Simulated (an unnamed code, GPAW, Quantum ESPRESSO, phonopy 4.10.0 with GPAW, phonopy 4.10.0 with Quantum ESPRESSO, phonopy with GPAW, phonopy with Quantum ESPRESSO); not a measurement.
# BeAgBr3 (Pm-3m): frozen phonons in the unit cell

Aim: the zone-centre modes of BeAgBr3 (Pm-3m) from the forces on displaced atoms, in more than one program.

Method: DFT LDA, scalar-relativistic, plane waves, JTH PAW pseudopotentials (first level), in Quantum ESPRESSO 7.5.

Report form: the programs' logs are mostly left out.

The structure was built from a prototype and need not be the compound's stable phase.

## Step 1: The starting structure

Symmetry: Pm-3m, No. 221, cubic system. The conventional cell has a = 4.724 Å, b = 4.724 Å, c = 4.724 Å, α = 90.00°, β = 90.00°, γ = 90.00°. Nearest to Ag lie 12 Br at 3.34 Å. Be has 6 Br at 2.36 Å nearest. Br has 2 Be at 2.36 Å and 4 Ag at 3.34 Å nearest. Farther neighbours and most contacts between anions are not listed.

## Step 2: A probe with smearing

A cheap run with smearing and empty bands tells whether the crystal has a gap, which sets the smearing width and the k meshes later on.

This step: DFT LDA, scalar-relativistic, plane waves, PAW; PAW set soft_1 (unnamed code).

input.yaml

```yaml
crystal:
  lattice:
    - [4.7236, 0.0, 0.0]
    - [0.0, 4.7236, 0.0]
    - [0.0, 0.0, 4.7236]
  atoms:
    - { symbol: Ag, position: [0.0, 0.0, 0.0] }
    - { symbol: Be, position: [0.5, 0.5, 0.5] }
    - { symbol: Br, position: [0.5, 0.5, 0.0] }
    - { symbol: Br, position: [0.5, 0.0, 0.5] }
    - { symbol: Br, position: [0.0, 0.5, 0.5] }
kpoints:
  mp_grid: { grid: [4, 4, 4] }
hamiltonian:
  xc: lda
  pseudopotentials: { kind: paw, paw: { folder: soft_1 }, xc_functional: pbe }
scf:
  occupations: { method: gaussian, width: 0.1 }
output:
  forces: true
  stress: true
  eigenvalues: true
```

On the command line:

```sh
> dft run input.yaml --threads 4 --pin off --max-ram 9216MiB --backend cpu --events-out ev --progress --plain --runs-dir out
```

Run time: 0.66 s. Hardware: 4 threads of Arm Neoverse V2, shared host; peak memory 0.34 GiB; 2 s of CPU time.

Worked out from the results:

- pressure: 0.1001 GPa
- volume per atom: 21.08 Å³
- gap on the k-mesh: 0 eV

No gap opens on this mesh, so smearing is kept; the start stands at 0.10 GPa.

## Step 3: Relaxing the cell, Quantum ESPRESSO LDA

A level has its own equilibrium cell, which is sought here; levels that aren't relaxed below take the first one's cell. Plane waves with JTH PAW potentials: the basis doesn't move with the atoms and converges with the cutoff.

This step: DFT LDA, scalar-relativistic, plane waves, JTH PAW pseudopotentials (Quantum ESPRESSO 7.5).

relax.py

```python
import os
import numpy as np
from ase.io import read, write
from ase.calculators.espresso import Espresso, EspressoProfile
from ase.constraints import FixSymmetry
from ase.optimize import BFGS
from ase.filters import FrechetCellFilter

def calculator(label):
    return Espresso(profile=EspressoProfile(command='mpirun -n 4 pw.x -nk 4', pseudo_dir=os.path.abspath('pseudo')), directory=label,
                    pseudopotentials={'Ag': 'Ag.upf', 'Be': 'Be.upf', 'Br': 'Br.upf'}, kpts=(8, 8, 8),
                    input_data=dict(ecutwfc=68.0, ecutrho=340.0, occupations='smearing', smearing='fd', degauss=0.00735, conv_thr=1e-10,
                                    mixing_beta=0.7, electron_maxstep=200, tprnfor=True, tstress=True, disk_io='none'))

atoms = read('POSCAR')
atoms.set_constraint(FixSymmetry(atoms, symprec=1e-3))
atoms.calc = calculator('relax')
opt = BFGS(FrechetCellFilter(atoms), trajectory='relax.traj')
if not opt.run(fmax=0.002, steps=80):
    raise RuntimeError('relaxation not converged')
print('cell', atoms.cell.cellpar().round(4), 'volume per atom', round(atoms.get_volume() / len(atoms), 4))
```

POSCAR

```
Ag Be Br
 1.0000000000000000
     4.7236000000000002    0.0000000000000000    0.0000000000000000
     0.0000000000000000    4.7236000000000002    0.0000000000000000
     0.0000000000000000    0.0000000000000000    4.7236000000000002
 Ag  Be  Br 
   1   1   3
Direct
  0.0000000000000000  0.0000000000000000  0.0000000000000000
  0.5000000000000000  0.5000000000000000  0.5000000000000000
  0.5000000000000000  0.5000000000000000  0.0000000000000000
  0.5000000000000000  0.0000000000000000  0.5000000000000000
  0.0000000000000000  0.5000000000000000  0.5000000000000000
```

On the command line:

```sh
> python relax.py
```

Little changed from the start: no atom moved by 0.005 Å and no cell edge by 0.1 %.

Worked out from the results:

```yaml
volume_per_atom: 21.11 Å³
```

The cutoff is raised for this step, since the stress converges more slowly than the forces and a low one would shrink the cell.

## Step 4: Displaced cells, Quantum ESPRESSO LDA (own cell)

At the zone centre all cells move alike, so single atoms of the unit cell are moved, by 0.02 Å along the few directions that symmetry leaves unlike.

forces.py

```python
import os
import numpy as np
from ase.io import read, write
from ase.calculators.espresso import Espresso, EspressoProfile
from glob import glob

def calculator(label):
    return Espresso(profile=EspressoProfile(command='mpirun -n 4 pw.x -nk 4', pseudo_dir=os.path.abspath('pseudo')), directory=label,
                    pseudopotentials={'Ag': 'Ag.upf', 'Be': 'Be.upf', 'Br': 'Br.upf'}, kpts=(8, 8, 8),
                    input_data=dict(ecutwfc=50.0, ecutrho=250.0, occupations='smearing', smearing='fd', degauss=0.00735, conv_thr=1e-10,
                                    mixing_beta=0.7, electron_maxstep=200, tprnfor=True, tstress=False, disk_io='none'))

forces = []
for name in sorted(glob('POSCAR-*')):
    atoms = read(name, format='vasp')
    atoms.calc = calculator(name.replace('POSCAR', 'disp'))
    forces.append(atoms.get_forces())
    print(name, 'energy', round(atoms.get_potential_energy(), 6), 'eV  largest force', round(float(abs(forces[-1]).max()), 5), 'eV/A', flush=True)
np.save('forces.npy', np.array(forces))
```

POSCAR

```
Ag Be Br
 1.0000000000000000
     4.7259664999999993    0.0000000000000000    0.0000000000000000
     0.0000000000000000    4.7259664999999993    0.0000000000000000
     0.0000000000000000    0.0000000000000000    4.7259664999999993
 Ag  Be  Br 
   1   1   3
Direct
  0.0000000000000000  0.0000000000000000  0.0000000000000000
  0.4999999999999999  0.4999999999999999  0.4999999999999999
  0.4999999999999999  0.4999999999999999  0.0000000000000000
  0.4999999999999999  0.0000000000000000  0.4999999999999999
  0.0000000000000000  0.4999999999999999  0.4999999999999999
```

displace.py

```python
import phonopy
from phonopy.interface.calculator import read_crystal_structure, write_supercells_with_displacements

cell, info = read_crystal_structure('POSCAR', interface_mode='vasp')
ph = phonopy.Phonopy(cell, supercell_matrix=[1, 1, 1], primitive_matrix='P')
ph.generate_displacements(distance=0.02)
write_supercells_with_displacements('vasp', ph.supercell, ph.supercells_with_displacements)
ph.save('phonopy_disp.yaml')
print(len(ph.supercells_with_displacements), 'displaced supercells of', len(ph.supercell), 'atoms')
```

On the command line:

```sh
> python displace.py
> python forces.py
```

The largest force components lie between 0.024 and 0.063 eV/Å. The forces are taken at 50 Ry, well under the cutoff of the relaxation, so they carry a larger basis error.

## Step 5: Force constants by phonopy, Quantum ESPRESSO LDA (own cell)

Forces over shifts give the constants, symmetry fills in the rest, and the drift of the forces is removed so that the acoustic modes vanish at Γ.

phonons.py

```python
import numpy as np
import phonopy

ph = phonopy.load('phonopy_disp.yaml', produce_fc=False, is_nac=False)
f = np.load('forces.npy')
ph.forces = f - f.mean(axis=1, keepdims=True)
ph.produce_force_constants()
ph.symmetrize_force_constants()
ph.run_qpoints([[0, 0, 0]])
print('THz', np.round(ph.qpoints.frequencies[0], 3))
ph.set_irreps([0, 0, 0], degeneracy_tolerance=0.05)
ph.show_irreps()
```

On the command line:

```sh
> python phonons.py
```

Worked out from the results:

```yaml
highest_optical_zone_centre_mode_no_lo_to_term: 149.1 cm⁻¹
lowest_optical_zone_centre_mode: -227.7 cm⁻¹
```

No LO-TO term; unit eigenvectors of the mass-weighted matrix. The modes at Γ (shares of kinetic energy by element, %) (negative means imaginary):

```
mode  frequency (cm⁻¹)  symmetry  Ag %  Be %  Br %
   1            -227.7       T1u     0    95     5
   2            -227.7       T1u     0    95     5
   3            -227.7       T1u     0    95     5
   4             -86.6       T2u     0     0   100
   5             -86.6       T2u     0     0   100
   6             -86.6       T2u     0     0   100
   7             -66.7       T1u    69     2    29
   8             -66.7       T1u    69     2    29
   9             -66.7       T1u    69     2    29
  10               0.0       T1u    30     3    67
  11               0.0       T1u    30     3    67
  12               0.0       T1u    30     3    67
  13             149.1       T1u     1     0    99
  14             149.1       T1u     1     0    99
  15             149.1       T1u     1     0    99
```

Displacements in mode 2 (-227.7 cm⁻¹), the largest set to 1:
```
Ag1  0.01  0.00  0.00
Be2  1.00  0.00  0.00
Br3 -0.05  0.00  0.00
Br4 -0.05  0.00  0.00
Br5 -0.03  0.00  0.00
```

Displacements in mode 6 (-86.6 cm⁻¹), the largest set to 1:
```
Ag1  0.00  0.00  0.00
Be2  0.00  0.00  0.00
Br3  1.00  0.00  0.00
Br4 -1.00  0.00  0.81
Br5  0.00  0.00 -0.81
```

The lowest optical mode at Γ is imaginary, 228i cm⁻¹.

## Step 6: Displaced cells, GPAW LDA szp(dzp)

Atomic orbitals (szp(dzp)) on a grid make a smaller and less complete basis than plane waves.

This step: DFT LDA, scalar-relativistic, numerical atomic orbitals (szp(dzp)), GPAW PAW setups (GPAW 26.7.0).

forces.py

```python
import os
import numpy as np
from ase.io import read, write
from gpaw import GPAW, FermiDirac
from glob import glob
from ase.parallel import parprint, world

def calculator(label):
    return GPAW(mode='lcao', basis='szp(dzp)', h=0.14, xc='LDA', kpts={'size': (8, 8, 8), 'gamma': True},
                occupations=FermiDirac(0.1), convergence={'density': 1e-7}, maxiter=200, txt=label + '.txt')

forces = []
for name in sorted(glob('POSCAR-*')):
    atoms = read(name, format='vasp')
    atoms.calc = calculator(name.replace('POSCAR', 'disp'))
    forces.append(atoms.get_forces())
    parprint(name, 'energy', round(atoms.get_potential_energy(), 6), 'eV  largest force', round(float(abs(forces[-1]).max()), 5), 'eV/A', flush=True)
if world.rank == 0:
    np.save('forces.npy', np.array(forces))
```

POSCAR is that of step 4.

displace.py is that of step 4.

On the command line:

```sh
> python displace.py
> mpirun -n 4 gpaw python forces.py
```

Worked out from the results:

```
net force left over, by displaced cell : 0.00427, 0.00145, 0.00141 eV/Å
```

The largest force components lie between 0.019 and 0.091 eV/Å. The forces don't sum to zero: up to 0.0043 eV/Å is left over, a ripple of the grid that the frequencies inherit.

## Step 7: Force constants by phonopy, GPAW LDA szp(dzp)

phonons.py is that of step 5.

On the command line:

```sh
> python phonons.py
```

Worked out from the results:

* highest optical zone-centre mode (no LO-TO term): 178.8 cm⁻¹
* lowest optical zone-centre mode: -175.9 cm⁻¹

No LO-TO term; unit eigenvectors of the mass-weighted matrix. Modes at Γ, with each element's share of the kinetic energy (negative means imaginary):

```
mode  frequency (cm⁻¹)  symmetry  Ag %  Be %  Br %
   1            -175.9       T1u     1    86    13
   2            -175.9       T1u     1    86    13
   3            -175.9       T1u     1    86    13
   4             -83.0       T2u     0     0   100
   5             -83.0       T2u     0     0   100
   6             -83.0       T2u     0     0   100
   7             -56.7       T1u    68     6    26
   8             -56.7       T1u    68     6    26
   9             -56.7       T1u    68     6    26
  10               0.0       T1u    30     3    67
  11               0.0       T1u    30     3    67
  12               0.0       T1u    30     3    67
  13             178.8       T1u     0     6    94
  14             178.8       T1u     0     6    94
  15             178.8       T1u     0     6    94
```

Displacements in mode 2 (-175.9 cm⁻¹), the largest set to 1:
```
Ag1  0.00  0.00  0.03
Be2  0.00  0.01  1.00
Br3  0.00  0.00  0.02
Br4  0.00  0.00 -0.09
Br5  0.00  0.00 -0.09
```

Displacements in mode 6 (-83.0 cm⁻¹), the largest set to 1:
```
Ag1  0.00  0.00  0.00
Be2  0.00  0.00  0.00
Br3  0.00  0.00  0.00
Br4  0.00  0.00 -1.00
Br5  0.00  0.00  1.00
```

The highest optical mode goes from 149 cm⁻¹ in the first level to 179 cm⁻¹ in the same cell.

## Step 8: Side by side: Quantum ESPRESSO LDA JTH PAW 50 (own cell) and GPAW LDA szp(dzp)

Both runs label their modes, so like is set beside like.

Numbers from this step:

- root-mean-square difference: 30.31 cm⁻¹
- largest difference: 51.78 cm⁻¹

Optical modes, paired by symmetry label. Frequencies side by side, by row:

```
q (reciprocal lattice)  mode  Quantum ESPRESSO LDA JTH PAW 50 (own cell) (cm⁻¹)  GPAW LDA szp(dzp) (cm⁻¹)
                 0 0 0     1                                             -227.7                    -175.9
                 0 0 0     2                                             -227.7                    -175.9
                 0 0 0     3                                             -227.7                    -175.9
                 0 0 0     4                                             -86.62                    -83.05
                 0 0 0     5                                             -86.62                    -83.05
                 0 0 0     6                                             -86.62                    -83.05
                 0 0 0     7                                             -66.69                    -56.69
                 0 0 0     8                                             -66.69                    -56.69
                 0 0 0     9                                             -66.69                    -56.69
                 0 0 0    13                                              149.1                     178.8
                 0 0 0    14                                              149.1                     178.8
                 0 0 0    15                                              149.1                     178.8
```

The largest difference on the solved modes is 51.8 cm⁻¹, 23 % of the first level's largest frequency in size, on a mode that goes from 228i to 176i cm⁻¹.

## Step 9: The ladder

Results are set side by side.

Optical modes at the zone centre, no LO-TO term. Levels:

```
                                     level  volume (Å³/atom)  highest (cm⁻¹)  median (cm⁻¹)  lowest optical (cm⁻¹)  imaginary modes
Quantum ESPRESSO LDA JTH PAW 50 (own cell)             21.11           149.1          -76.7                 -227.7                9
                         GPAW LDA szp(dzp)             21.11           178.8          -69.9                 -175.9                9
```

The highest mode spans 149.1 to 178.8 cm⁻¹ over the rows.

## Step 10: What came out

- space group after relaxation: Pm-3m
- highest and lowest optical mode, Quantum ESPRESSO LDA JTH PAW 50 (own cell): 149 and -228 cm⁻¹
- highest and lowest optical mode, GPAW LDA szp(dzp): 179 and -176 cm⁻¹
- highest optical zone-centre mode (no LO-TO term) (first level): 149.1 cm⁻¹

What this shows: With Quantum ESPRESSO LDA the optical modes of BeAgBr3 at the zone centre run from 228i to 149 cm⁻¹, so the structure is a saddle point at this level. In the first level's cell, GPAW LDA szp(dzp) misses Quantum ESPRESSO LDA JTH PAW 50 by 13 % of its largest frequency in size (root mean square). Imaginary modes count as negative numbers here; near zero a small change of the force constants moves a frequency far, so these shares overstate differences in soft modes and another measure could rank the levels otherwise. The forces of GPAW LDA szp(dzp) don't sum to zero, a ripple of the grid, which takes part in the differences above. Every level has imaginary modes at the zone centre, so this structure is a saddle point. These are harmonic frequencies at zero temperature: anharmonic shifts and linewidths and thermal expansion are left out. In a metal the frequencies hang on the k mesh and the smearing, most of all near Kohn anomalies. The unnamed code's run uses PAW files made for PBE under another functional. The structure is a hypothetical one, built on a prototype. The electrons are smeared by 0.1 eV in the forces, which acts like an electron temperature; in a metal or semimetal, modes can move by several per cent with it and with the k mesh.

[Host names and launcher messages were left out of these logs when they were recorded.]

[Logs are printed without paths, hosts, clocks, repeated set-up lines and the standing remarks that a program may print on its own settings, such as how far it seeks lower states.]

[Hosts, paths, dates, database ids (printed as entryN), source tags and the programs' standing remarks are cut or masked in the printed files.]
